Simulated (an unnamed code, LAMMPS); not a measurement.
# Molecular dynamics of glassy 48SiO2-28B2O3-12MgO-12K2O (mol %) (172 atoms), part 3 of 3

How do the atoms of glassy 48SiO2-28B2O3-12MgO-12K2O (mol %) (172 atoms) move, and what local order do they keep?

unnamed code; Kohn-Sham DFT, LDA, PAW (set soft_2), plane waves.

The cell: 24 Si, 28 B, 6 Mg, 12 K and 102 O. The quench rate of 20 K/ps is orders of magnitude faster than experiment. The starting topology of bonds comes from the classical model. The Brillouin zone is sampled at Γ only, in a cell whose shortest periodic width is 13 Å.

So far, density (g/cm³): step 5 (distances and neighbours late in the run) 2.34.

### Step 6. Single point at the last frame

The last frame is solved once more, with the analyses that the dynamics left out.

Input file input.yaml:

```yaml
crystal:
  lattice:
    - [13.16965, 0.0, 0.0]
    - [0.0, 13.16965, 0.0]
    - [0.0, 0.0, 13.16965]
  atoms:
    - { symbol: Si, position: [0.70132, 0.22993, 0.14484] }
    - { symbol: Si, position: [0.15635, 0.20625, 0.96984] }
    - { symbol: Si, position: [0.77296, 0.81249, 0.81285] }
    - { symbol: Si, position: [0.66732, 0.94564, 0.39356] }
    - { symbol: Si, position: [0.50473, 0.24501, 0.49998] }
    - { symbol: Si, position: [0.9169, 0.71024, 0.96293] }
    - { symbol: Si, position: [0.91992, 0.18869, 0.21989] }
    - { symbol: Si, position: [0.83497, 0.75835, 0.59758] }
    - { symbol: Si, position: [0.06183, 0.03845, 0.69126] }
    - { symbol: Si, position: [0.21468, 0.77663, 0.87723] }
    - { symbol: Si, position: [0.45923, 0.96149, 0.88277] }
    - { symbol: Si, position: [0.06187, 0.58974, 0.84264] }
    - { symbol: Si, position: [0.20464, 0.27141, 0.35146] }
    - { symbol: Si, position: [0.64462, 0.71597, 0.45375] }
    - { symbol: Si, position: [0.50391, 0.76582, 0.19178] }
    - { symbol: Si, position: [0.22119, 0.40156, 0.70055] }
    - { symbol: Si, position: [0.59614, 0.06224, 0.58635] }
    - { symbol: Si, position: [0.3755, 0.37474, 0.21886] }
    - { symbol: Si, position: [0.99403, 0.0467, 0.92033] }
    - { symbol: Si, position: [0.66955, 0.86348, 0.05312] }
    - { symbol: Si, position: [0.52548, 0.28745, 0.87487] }
    - { symbol: Si, position: [0.28711, 0.01561, 0.24411] }
    - { symbol: Si, position: [0.34999, 0.83572, 0.37334] }
    - { symbol: Si, position: [0.82457, 0.73676, 0.16387] }
    - { symbol: B, position: [0.969, 0.82033, 0.30986] }
    - { symbol: B, position: [0.49988, 0.42209, 0.3963] }
    - { symbol: B, position: [0.78106, 0.01747, 0.91031] }
    - { symbol: B, position: [0.65082, 0.43913, 0.17416] }
    - { symbol: B, position: [0.06517, 0.85497, 0.0127] }
    - { symbol: B, position: [0.88483, 0.9963, 0.34452] }
    - { symbol: B, position: [0.3213, 0.12531, 0.83767] }
    - { symbol: B, position: [0.12194, 0.14534, 0.18031] }
    [... 134 atom lines left out ...]
    - { symbol: O, position: [0.55128, 0.65764, 0.85922] }
    - { symbol: O, position: [0.17697, 0.99717, 0.68106] }
    - { symbol: O, position: [0.51218, 0.51934, 0.42592] }
    - { symbol: O, position: [0.26175, 0.46733, 0.972] }
    - { symbol: O, position: [0.33352, 0.09609, 0.31809] }
    - { symbol: O, position: [0.09953, 0.48487, 0.88548] }
kpoints:
  mp_grid: { grid: [1, 1, 1] }
hamiltonian:
  xc: lda
scf:
  occupations: { method: gaussian, width: 0.025 }
output:
  forces: true
  stress: true
  populations: true
  dos:
    method: { smearing: { sigma: 0.15 } }
    de: 0.1
    projected: { site_lists: { B: [B], K: [K], Mg: [Mg], O: [O], Si: [Si] } }
  eigenvalues: true
  write_density: true
  write_potential: true
  volumetric_format: npy
  elf: true
```

Launch:

```bash
dft run input.yaml --threads 4 --pin off --max-ram 8192MiB --backend cpu --events-out ev --progress --plain --runs-dir out
```

Output:

```text
[...]
Crystal: 172 atoms, lattice volume = 2284.140 Å³
Basis set: ecut = 420 eV, 44473 PW (Γ)
Bands: 652, of which v1, the nominal top of the filled ones, is band 480 counted from 1 (479 counted from 0)
Symmetry: 1 space group operations
[...]
k-points: 1
[...]
SCF iter   1: F=—  HF=-104972.240411 eV  |F-HF|=—  |Δ(HF+E_count)|=         —  Δρ=1.23e-2  dr2=3.14e0  ethr=1.77e-3  ⟨swp⟩=7.0  Hψ=3124  notcnv=0  defer=118
[...]
SCF iter  11: F=-104971.264742 eV  HF=-104971.264742 eV  |F-HF|=2.91e-8  |Δ(HF+E_count)|=   1.35e-7  Δρ=1.86e-6  dr2=7.10e-8  ethr=1.04e-11  ⟨swp⟩=20.0  Hψ=5982  notcnv=0
SCF 1 converged in 11 iterations: F = -104971.264742 eV  dr2 = 7.10e-8
[...]
SCF converged after 11 iterations
Free energy (F): -104971.264742 eV
[...]
Internal energy: -104971.264742 eV  (E = F + TS)
E sigma→0 (E₀):  -104971.264742 eV
Fermi energy:    4.814724 eV
[...]
--- Forces (eV/Å), atoms counted from 1 ---
  atom   1  Si     0.12793491    -1.22471576     0.63781402
  atom   2  Si    -0.69772655     0.40922604    -0.03291277
  atom   3  Si     1.82951403     1.55598203     1.67892564
  atom   4  Si     2.05287800     0.09010546    -0.31854024
  atom   5  Si     1.10199520    -1.43673902     3.44967016
  atom   6  Si    -1.48720754    -1.70671067     0.32248188
  atom   7  Si    -0.21007636    -0.06801970    -0.20752677
  atom   8  Si     1.32862742    -2.20666405    -2.17537723
  atom   9  Si     0.13596070     0.07466506     0.02344942
  atom  10  Si     0.59189829    -1.37932145    -0.85967466
  atom  11  Si    -1.03284384     1.71029527     1.10337724
  atom  12  Si    -0.54291252     0.12591085    -0.34637930
  atom  13  Si    -0.45195601     0.29915153    -1.75657848
  atom  14  Si    -0.29850789     0.19326929     0.13479487
[...]
atom 171  O      0.54100356     0.31381518     1.08355501
  atom 172  O      0.51147634    -0.78744138     0.55655568
  max |Σ_I F_I| component: 1.86e-4 eV/Å
--- Stress (GPa, compression-positive) ---
       -3.459794      -0.965365      -0.805805
       -0.965365      -3.833384       1.150088
       -0.805805       1.150088      -4.015002
  P = ⅓ Tr σ = -3.7694 GPa (-37.694 kbar)
--- Band table (eV) ---
[...]
--- Löwdin populations: 172 sites ---
  site symbol       q [e]
     0     Si      2.3715
     1     Si      2.3162
     2     Si      2.2869
[...]
171      O      6.6292
  spilling = 0.010306 (of n_electrons = 960.000000)
```

Elapsed: 71 s, on 4 threads of Arm Neoverse V2, shared host; peak memory 3.6 GiB.

Numbers from this run:

```yaml
free_energy: -104971.2647 eV
free_energy_per_atom: -610.2981 eV/atom
scf_cycles: 11
pressure: -3.769 GPa
r_m_s_force_component: 0.8888 eV/Å
longest_force: 3.896 eV/Å
fermi_energy: 4.815 eV
spacing_of_highest_filled_and_lowest_empty_level: 2.835 eV
spilling_of_the_projection: 0.01031
```

Length of the force by element:

```
element  coordination  atoms  mean length of the force (eV/Å)  spread  least   most
      B           all     28                             1.70   0.776  0.412   3.12
      K           all     12                            0.471   0.248  0.156   1.03
     Mg           all      6                            0.636   0.217  0.167  0.805
      O           all    102                             1.29   0.649  0.252   3.09
     Si           all     24                             1.66    1.02  0.157   3.90
```

Löwdin charges by element (they lack the spilled electrons, 0.058 e an atom on average):

```
element  coordination  atoms  mean charge (e)  spread   least    most
      B           all     28            0.552  0.0382   0.478   0.654
      K           all     12            0.878  0.0133   0.858   0.907
     Mg           all      6             1.65  0.0209    1.62    1.68
      O           all    102           -0.652   0.127  -0.995  -0.337
     Si           all     24             1.69  0.0384    1.58    1.74
```

States in the cell by windows of 1 eV, zero at the Fermi level; the larger projections on atomic orbitals stand beside the total:

```
from (eV)  to (eV)  total   O p  Si p  B p
      -14      -13   27.2   0.3   0.1  0.1
      -13      -12    5.8   3.3   0.1  0.2
      -12      -11   22.4  15.4   0.5  1.0
      -11      -10   29.2  20.1   1.3  2.2
      -10       -9   37.5  26.5   2.9  4.2
       -9       -8   55.0  39.5   5.3  7.4
       -8       -7   38.6  28.1   3.3  5.4
       -7       -6   52.0  40.2   2.4  5.2
       -6       -5   84.1  71.7   3.3  2.9
       -5       -4  103.0  93.8   2.2  1.9
       -4       -3  102.9  97.1   1.3  1.0
       -3       -2   68.9  65.6   0.7  0.7
       -2       -1   13.6  12.9   0.1  0.2
       -1        1    0.0   0.0   0.0  0.0
        1        2    2.3   0.1   0.0  0.0
        2        3   11.7   1.2   0.3  1.7
        3        4   29.8   3.4   2.2  6.9
        4        5   48.9   5.0   6.0  9.4
```

Between -26 and -14 eV lie 248 more states.

The stored curve holds about 888 of the 960 electrons; the rest, give or take the few that broadening carries across the Fermi level, lie in deeper levels below its range.

The levels nearest the highest filled one (over half full), pooled over k-points and spins:

```
level less the highest filled one (eV)  occupation
                                -0.518           2
                                -0.442           2
                                -0.334           2
                                -0.238           2
                               -0.0749           2
                                     0           2
                                  2.84           0
                                  3.57           0
                                  3.59           0
                                  3.79           0
                                  4.06           0
                                  4.24           0
```

Electrostatic potential energy in the ac plane at fractional y = 0.006, with atoms of Si and B and K and O within 0.2 Å of it. With pseudopotentials it is smooth inside the atoms' cores, unlike the true potential.

Values in eV, 13 rows by 16 columns, each cell a mean:
```
-23   3  10  10  10  10   6  -7   3   4   4  -7 -18  -2   3 -12
-13   6   9  10   9 -18 -13 -26 -15  -7   8   2 -22  -3   6 -10
-31   4   9   9   9  -1   3   3   4   5   7   9   8   9  10  -6
-19 -21 -12  -6   7   9  10  10  10   9   8  10  10   9   9   5
-19 -16 -14  -9   8   8   8  -2   1  -1   3   9   9   8   8   0
  1   6   7   9   8  -1 -19 -27 -15 -12  -9   5   9   8   3   0
  5  -9  -6   7   7  -4  -7   5   8   3 -31  -9   9   7 -21  -8
  2 -32 -26   4   8   8   8   9   9   5  -8  -2   6   3 -19  -2
  7   1   2   5   2   5   9  10   7 -23 -10   3  -2 -14 -33   2
  5   6   0  -8 -36 -19   7  10   7 -16  -1   9  10   7   3   6
-23  -8  -7  -5 -15 -20  -9   6   5   4   6   9  10  10   8   2
 -4   1   8  10   9   0 -19 -22   3   7   7   9  10  10   9   5
-11   3  10  10  10  10   3 -18   2   1   1  -9   7  10  10   7
```
Columns run along a (13.2 Å; values clipped at the 3rd and 97th percentile), rows up along c (13.2 Å). Atoms in or near the plane, at fractional coordinates: Si at (0.29, 0.24), B at (0.78, 0.91), B at (0.88, 0.34), K at (0.11, 0.43), O at (0.66, 0.50), O at (0.48, 0.59), O at (0.60, 0.31), O at (0.01, 0.80), O at (0.92, 0.46), O at (0.18, 0.68).

Valence density in the ac plane at fractional y = 0.006, with atoms of Si and B and K and O within 0.2 Å of it. It is the smooth field of the valence electrons, not physical close to the nuclei.

Values in e/Å³, 13 rows by 16 columns, each cell a mean:
```
1.4 0.5 0.0 0.0 0.0 0.1 0.3 0.9 0.4 0.2 0.4 1.2 0.5 0.5 0.6 0.4
0.6 0.1 0.0 0.0 0.3 2.7 1.3 0.4 1.6 1.5 0.1 0.3 0.5 0.4 0.3 0.4
4.0 0.4 0.1 0.0 0.1 1.0 0.5 0.1 0.5 0.4 0.1 0.1 0.1 0.1 0.1 1.4
0.7 0.4 1.9 1.5 0.1 0.0 0.0 0.0 0.0 0.1 0.3 0.1 0.0 0.0 0.0 0.3
1.2 0.4 2.2 1.8 0.1 0.1 0.1 1.1 0.7 0.2 0.2 0.1 0.0 0.0 0.1 0.7
0.7 0.1 0.1 0.1 0.1 0.5 0.7 3.6 2.1 0.4 1.0 0.4 0.0 0.0 0.2 0.6
0.2 0.9 0.7 0.1 0.3 1.1 0.5 0.2 0.1 0.5 4.2 1.7 0.1 0.2 3.0 1.5
0.3 2.8 2.3 0.1 0.1 0.1 0.1 0.0 0.0 0.2 0.5 0.3 0.3 0.4 2.2 1.0
0.1 0.3 0.3 0.1 0.2 0.2 0.1 0.0 0.3 3.4 1.3 0.3 1.0 0.7 0.5 0.3
0.1 0.1 0.9 0.8 0.2 0.3 0.1 0.0 0.3 2.2 0.8 0.1 0.1 0.1 0.2 0.2
2.0 0.6 1.4 1.0 0.3 1.9 1.6 0.2 0.5 0.4 0.1 0.0 0.0 0.0 0.0 0.1
0.4 0.2 0.1 0.1 0.1 0.9 1.2 0.6 0.6 0.3 0.1 0.1 0.0 0.0 0.0 0.0
1.9 0.7 0.0 0.0 0.0 0.0 0.4 2.0 0.6 0.1 0.5 1.6 0.3 0.1 0.1 0.2
```
Columns run along a (13.2 Å), rows up along c (13.2 Å). Atoms in or near the plane, at fractional coordinates: Si at (0.29, 0.24), B at (0.78, 0.91), B at (0.88, 0.34), K at (0.11, 0.43), O at (0.66, 0.50), O at (0.48, 0.59), O at (0.60, 0.31), O at (0.01, 0.80), O at (0.92, 0.46), O at (0.18, 0.68).

Mean Löwdin charges: B +0.55, K +0.88, Mg +1.65, O -0.65, Si +1.69 e (they miss 1.0 % of the electrons, so they add up to more than the cell's charge).

A closer look about Si5, which bears the longest force: 10 atoms, nearest first, numbered in the order of the input, with positions taken from that point.

```
atom      x      y      z  distance (Å)  Löwdin charge (e)     Fx     Fy  Fz (eV/Å)
 Si5   0.00   0.00   0.00          0.00               1.70   1.10  -1.44       3.45
O108  -0.95  -0.83  -0.88          1.54              -0.62  -0.10  -0.35      -1.39
O133   0.55   1.35  -0.58          1.58              -0.58  -0.56   2.12      -1.42
O106   1.32  -0.86   0.39          1.62              -0.81   0.52  -1.10       0.43
O144  -0.71   0.10   1.46          1.63              -0.70  -0.79  -0.18       0.77
 B26  -0.06   2.33  -1.37          2.70               0.65   0.57  -0.45      -1.76
 B34  -2.12  -1.58  -1.02          2.84               0.51  -0.25   0.14      -1.78
Si17   1.20  -2.41   1.14          2.92               1.71  -2.20   1.29      -1.72
Mg56  -2.61  -0.84   1.18          2.99               1.68   0.26   0.02       0.66
 B43  -1.42   0.32   2.79          3.15               0.53  -0.07  -0.07      -0.86
```

### Step 7. Outcome

* mean temperature, second half: 471.4 K
* temperature swing, second half: 22.42 K
* slope of the conserved energy against time, by least squares: -0.3214 meV/atom/ps
* free energy per atom: -610.2981 eV/atom
* pressure: -3.769 GPa
* r.m.s. force component: 0.8888 eV/Å
* gap (highest filled to lowest empty level): 2.835 eV
* wall time of the 3 DFT runs: 30 min

**Reading.** Over the second half of 70 fs the temperature averages 471 K, rising from about 454 to 495 K (means over the first and last quarter of that half). The conserved energy stays within 0.045 meV/atom, peak to peak. The mean temperature of 471 K lies well off the 300 K of the input, so the thermostat hasn't yet brought the run to equilibrium. The run spans 0.07 ps, too short for its means to be equilibrium values. Between filled and empty levels lie 2.84 eV (at Γ alone); a local or semilocal functional tends to put such gaps too low. In a disordered cell it changes from sample to sample, and tail or defect levels can set it.

What to keep in mind: The pressure of -3.8 GPa is that of one thermal frame at a volume set beforehand, without the kinetic term.

[Logs are printed without paths, hosts, clocks, repeated set-up lines and the standing remarks that a program may print on its own settings, such as how far it seeks lower states.]

[Hosts, paths, dates, database ids (printed as entryN), source tags and the programs' standing remarks are cut or masked in the printed files.]
